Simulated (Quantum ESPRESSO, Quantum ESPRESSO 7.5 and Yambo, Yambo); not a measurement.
# Excitons of SnS2 (1T monolayer) on ever denser meshes

Aim: follow the lowest exciton of SnS2 (1T monolayer) as the mesh is refined.

Method: PBE and many-body steps on it, plane waves, in Quantum ESPRESSO 7.5 and Yambo 5.3.0.

**1. The structure**

The cell holds 3 atoms: 1 Sn and 2 S. Cell: a = 3.705 Å, b = 3.705 Å, c = 15.000 Å, α = 90.0°, β = 90.0°, γ = 120.0°. It derives from  ([{'formula': 'SnS2', 'spacegroup': 164, 'source': 'prototype of the bulk crystal'}]). Vacuum lies along c.

As a file:

```cif
data_structure
_symmetry_space_group_name_H-M 'P 1'
_symmetry_Int_Tables_number 1
_cell_length_a 3.7050
_cell_length_b 3.7050
_cell_length_c 15.0000
_cell_angle_alpha 90.000
_cell_angle_beta 90.000
_cell_angle_gamma 120.000
_cell_volume 178.32
loop_
_atom_site_label
_atom_site_type_symbol
_atom_site_fract_x
_atom_site_fract_y
_atom_site_fract_z
_atom_site_occupancy
Sn1 Sn 0.00000 0.00000 0.50000 1
S2 S 0.33333 0.66667 0.59869 1
S3 S 0.66667 0.33333 0.40131 1
```

The structure was relaxed with PBE. The runs that relaxed it are not among those shown.

**2. Empty states on the mesh, 6×6×1 mesh, 139 bands**

This step: Quantum ESPRESSO 7.5; DFT, PBE, plane waves, norm-conserving pseudopotentials.

The sums over transitions need many empty states on a uniform mesh; this step solves for them.

File pw.in:

```
&control
  calculation = 'nscf'
  prefix = 'x'
  outdir = 'o'
  pseudo_dir = 'pseudo'
/
&system
  ibrav = 0
  nat = 3
  ntyp = 2
  ecutwfc = 84.0
  nbnd = 139
  force_symmorphic = .true.
/
&electrons
  conv_thr = 1e-9
  electron_maxstep = 80
  diago_full_acc = .true.
  diago_thr_init = 5e-6
/
ATOMIC_SPECIES
  Sn 118.71 Sn.upf
  S 32.06 S.upf
CELL_PARAMETERS angstrom
  3.7049653955 0.0000000001 0.0000000000
  -1.8524826979 3.2085941525 0.0000000000
  0.0000000000 0.0000000000 15.0000000000
ATOMIC_POSITIONS crystal
  Sn 0.0000000000 0.0000000000 0.5000000000
  S 0.3333333333 0.6666666667 0.5986856619
  S 0.6666666667 0.3333333333 0.4013143381
K_POINTS automatic
  6 6 1 0 0 0
```

Command:

```bash
> OMP_NUM_THREADS=1 mpirun -n 16 pw.x -nk 4 -in pw.in > pw.out
```

The program printed:

```text
Program PWSCF v.7.5 starts

     This program is part of the open-source Quantum ESPRESSO suite
     for quantum simulation of materials; please cite
         "P. Giannozzi et al., J. Phys.:Condens. Matter 21 395502 (2009);
         "P. Giannozzi et al., J. Phys.:Condens. Matter 29 465901 (2017);
         "P. Giannozzi et al., J. Chem. Phys. 152 154105 (2020);
     in publications or presentations arising from this work. More details at

     Atomic positions and unit cell read from directory:
     o/x.save/

     Message from routine setup:
[...]
k =-0.0000 0.3849 0.0000 ( 15634 PWs)   bands (ev):

[...]
26.9084  27.2308  27.4693  27.5181  27.7539  28.0785  28.4088  28.5305
     [... 6 further rows ...]
    41.7343  42.0906  42.2931  42.4101  42.5863  42.8983  43.3328  43.5962
    43.8500  44.0121  44.2568

          k = 0.0000-0.5774 0.0000 ( 15632 PWs)   bands (ev):

     [... further k-points ...]

     highest occupied, lowest unoccupied level (ev):    -1.4729    0.0902

     XML data file, pseudopotentials, collected wavefunctions

=------------------------------------------------------------------------------=
   JOB DONE.
=------------------------------------------------------------------------------=
```

Wall time 14 s (16 MPI ranks of AMD EPYC 7R43, shared host); peak memory 1.7 GiB.

Numbers from this step:

```yaml
gap: 1.563 eV
k_of_the_valence_top: 0, 0.1667, 0
k_of_the_conduction_bottom: 0, -0.5, 0
least_direct_gap: 1.797 eV
k_points_computed: 7
lowest_point_of_the_top_converged_band_above_the_valence_top: 44.77 eV
```

On this mesh the gap is 1.563 eV.

The density comes from a self-consistent run that is not shown.

**3. Conversion and set-up**

This step: Yambo 5.3.0; conversion and set-up on PBE, plane waves, norm-conserving pseudopotentials.

The states are converted to the many-body program's format and the q mesh is built.

Command:

```bash
> (cd o/x.save; p2y > p2y.log; mv SAVE ../..); yambo > setup.log
```

The program printed:

```text
 Yambo, version 5.3.0

 [02] CORE Variables Setup
 =========================

  [02.01] Unit cells
  ==================

  Cell kind             :  HCP
  Atoms in the cell     :  Sn  S
  number of Sn atoms    :  1
  number of S  atoms    :  2

  List of atomic masses
  Mass of Sn    :  118.7100
  Mass of S     :  32.06000

  List of atomic coordinates    : [cc]
  Sn1       :   0.00000   0.00000  14.17295  order 1
  S1       : -0.53904E-09   4.0422       16.970      order 2
  S2       :   3.50068   2.02112  11.37561  order 3

[...]
BZ  Q-points                                      :   36

 K/Q-points units:
 rlu = crystal or reduced units; cc = cartesian coordinates; iku = interal k-units

 Q [1]          [rlu]:  0.000000  0.000000  0.000000
 Q [2]          [rlu]: -0.16251E-16  0.16667       0.0000
 Q [3]          [rlu]: -0.32501E-16  0.33333       0.0000
 Q [4]          [rlu]:  0.48752E-16 -0.50000       0.0000
 Q [5]          [rlu]:  0.166667  0.166667  0.000000
 Q [6]          [rlu]:  0.166667  0.333333  0.000000
 Q [7]          [rlu]:  0.333333  0.333333  0.000000

  [03.01] X indexes
  =================

   [03.01.01] Sigma indexes
   ========================

 [06] Game Over & Game summary
```

**4. Screening and self-energy, 6×6×1 mesh, 139 bands, screening to 129.3 eV**

Now the one-shot GW correction: screening in the RPA, then the self-energy of the levels asked for.

This step: G0W0 on PBE, plane waves, norm-conserving pseudopotentials.

File gw1.in:

```
HF_and_locXC
gw0
dyson
ppa
em1d
rim_cut
rim_w
RandQpts= 3000000
RandGvec= 100 RL
CUTGeo= "slab z"
RandGvecW= 9 RL
EXXRLvcs= 84 Ry
VXCRLvcs= 336 Ry
Chimod= "HARTREE"
% BndsRnXp
 1 | 139 |
%
NGsBlkXp= 9.5 Ry
% LongDrXp
 1 | 1 | 0 |
%
% GbndRnge
 1 | 139 |
%
DysSolver= "n"
ExtendOut
PPAPntXp= 27.21138 eV
% QPkrange
 2 | 2 | 16 | 19 |
 4 | 4 | 16 | 19 |
 1 | 1 | 16 | 19 |
%
```

Command:

```bash
> OMP_NUM_THREADS=2 mpirun -n 8 yambo -F gw1.in -J gw1 -C gw1 > gw1.log
```

The program printed:

```text
 Yambo, version 5.3.0

 [02] CORE Variables Setup
 =========================

  [... cell, symmetries and grids as in the set-up ...]

  [02.05] Energies & Occupations
  ==============================

  [X] === General ===
  [X] Electronic Temperature                        :  0.000000  0.000000 [eV K]
  [X] Bosonic    Temperature                        :  0.000000  0.000000 [eV K]
  [X] Finite Temperature mode                       : no
  [X] El. density                                   :  0.19067E+24 [cm-3]
[...]
QP @ state[ 1 ] b range                          :  16  19
  QP @ state[ 2 ] K range                          :   4   4
  QP @ state[ 2 ] b range                          :  16  19
  GF energies kind                                 : Perdew, Burke & Ernzerhof(X)+Perdew, Burke & Ernzerhof(C)
  GF WF`s kind                                     : Perdew, Burke & Ernzerhof(X)+Perdew, Burke & Ernzerhof(C)
  Xs energies kind                                 : Perdew, Burke & Ernzerhof(X)+Perdew, Burke & Ernzerhof(C)
  Xs WF`s kind                                     : Perdew, Burke & Ernzerhof(X)+Perdew, Burke & Ernzerhof(C)

 [14] Game Over & Game summary
```

Numbers from this step:

```
G0W0 gap on the points computed              : 3.100 eV
starting gap on the mesh                     : 1.563 eV
k of the valence top                         : 0, 0.1667, 0
k of the conduction bottom                   : 0, -0.5, 0
least direct G0W0 gap on the computed points : 3.379 eV
```

The gap on the mesh goes from 1.56 eV to 3.10 eV, a correction of +1.54 eV.

The gap opens by 1.537 eV; the next steps shift the empty bands rigidly by 1.581 eV, the correction at the start's least direct gap. The exciton steps add spin-orbit coupling, which this shift does not hold.

**5. Empty states on the mesh, 6×6×1 mesh, 76 bands**

This step: Quantum ESPRESSO 7.5; DFT, PBE with spin-orbit coupling, plane waves, norm-conserving pseudopotentials.

Changes to pw.in since step 2:

```diff
@@ -11,4 +11,6 @@
   ecutwfc = 84.0
-  nbnd = 139
+  nbnd = 76
   force_symmorphic = .true.
+  noncolin = .true.
+  lspinorb = .true.
 /
```

Command:

```bash
> OMP_NUM_THREADS=1 mpirun -n 16 pw.x -nk 4 -in pw.in > pw.out
```

The program printed:

```text
[banner, memory and clock lines left out]
Program PWSCF v.7.5 starts

     Atomic positions and unit cell read from directory:
     o/x.save/

     Message from routine setup:
     using ibrav=0 with symmetry is DISCOURAGED, use correct ibrav instead

     bravais-lattice index     =            0
     lattice parameter (alat)  =       7.0014  a.u.
     unit-cell volume          =    1203.3357 (a.u.)^3
     number of atoms/cell      =            3
     number of atomic types    =            2
     number of electrons       =        34.00
[...]
14.3207  14.3207  14.7847  14.7855

          k =-0.0000 0.3849 0.0000 ( 15634 PWs)   bands (ev):

  -130.1246-130.1246 -91.1767 -91.1767 -83.6131 -83.6131 -83.6109 -83.6109
[...]
10.1419  10.1419  10.8161  10.8161  11.5027  11.5027  11.5987  11.5987
    11.9054  11.9054  12.1772  12.1772  12.6168  12.6168  13.1474  13.1474
    13.4455  13.4456  15.1602  15.1602

          k = 0.0000-0.5774 0.0000 ( 15632 PWs)   bands (ev):

     [... further k-points ...]

     highest occupied, lowest unoccupied level (ev):    -1.4691    0.0985

     XML data file, pseudopotentials, collected wavefunctions
```

Run time: 18 s. Hardware: 16 MPI ranks; peak memory 1.9 GiB; 4.7 min of CPU time.

Numbers from this step:

| Item | Value |
| --- | --- |
| gap | 1.568 eV |
| k of the valence top | 0, 0.1667, 0 |
| k of the conduction bottom | 0, -0.5, 0 |
| least direct gap | 1.800 eV |
| k points computed | 7 |
| lowest point of the top converged band, above the valence top | 15.42 eV |

On this mesh the gap is 1.568 eV.

The density comes from a self-consistent run that is not shown, made with spin-orbit coupling and fully relativistic files.

**6. Conversion and set-up**

This step: Yambo 5.3.0; conversion and set-up on PBE with spin-orbit coupling, plane waves, norm-conserving pseudopotentials.

Command:

```bash
> (cd o/x.save; p2y > p2y.log; mv SAVE ../..); yambo > setup.log
```

The program printed:

```text
 Yambo, version 5.3.0

 [02] CORE Variables Setup
 =========================

  [02.01] Unit cells
  ==================

  Cell kind             :  HCP
  Atoms in the cell     :  Sn  S
  number of Sn atoms    :  1
  number of S  atoms    :  2

  List of atomic masses
  Mass of Sn    :  118.7100
  Mass of S     :  32.06000

  List of atomic coordinates    : [cc]
  Sn1       :   0.00000   0.00000  14.17295  order 1
  S1       : -0.53904E-09   4.0422       16.970      order 2
  S2       :   3.50068   2.02112  11.37561  order 3

[...]
BZ  Q-points                                      :   36

 K/Q-points units:
 rlu = crystal or reduced units; cc = cartesian coordinates; iku = interal k-units

 Q [1]          [rlu]:  0.000000  0.000000  0.000000
 Q [2]          [rlu]: -0.16251E-16  0.16667       0.0000
 Q [3]          [rlu]: -0.32501E-16  0.33333       0.0000
 Q [4]          [rlu]:  0.48752E-16 -0.50000       0.0000
 Q [5]          [rlu]:  0.166667  0.166667  0.000000
 Q [6]          [rlu]:  0.166667  0.333333  0.000000
 Q [7]          [rlu]:  0.333333  0.333333  0.000000

  [03.01] X indexes
  =================

   [03.01.01] Sigma indexes
   ========================

 [06] Game Over & Game summary
```

(Continued in part 2 of 4.)

[Paths, hosts, dates, memory and timing lines, banners, echoed tables and standing remarks are left out of the program output.]

[Logs are printed without paths, hosts, clocks, repeated set-up lines and the standing remarks that a program may print on its own settings, such as how far it seeks lower states.]

[Runs of the session that timed out or met a known fault of the program may be left out.]

[Hosts, paths, dates, database ids (printed as entryN), source tags and the programs' standing remarks are cut or masked in the printed files.]
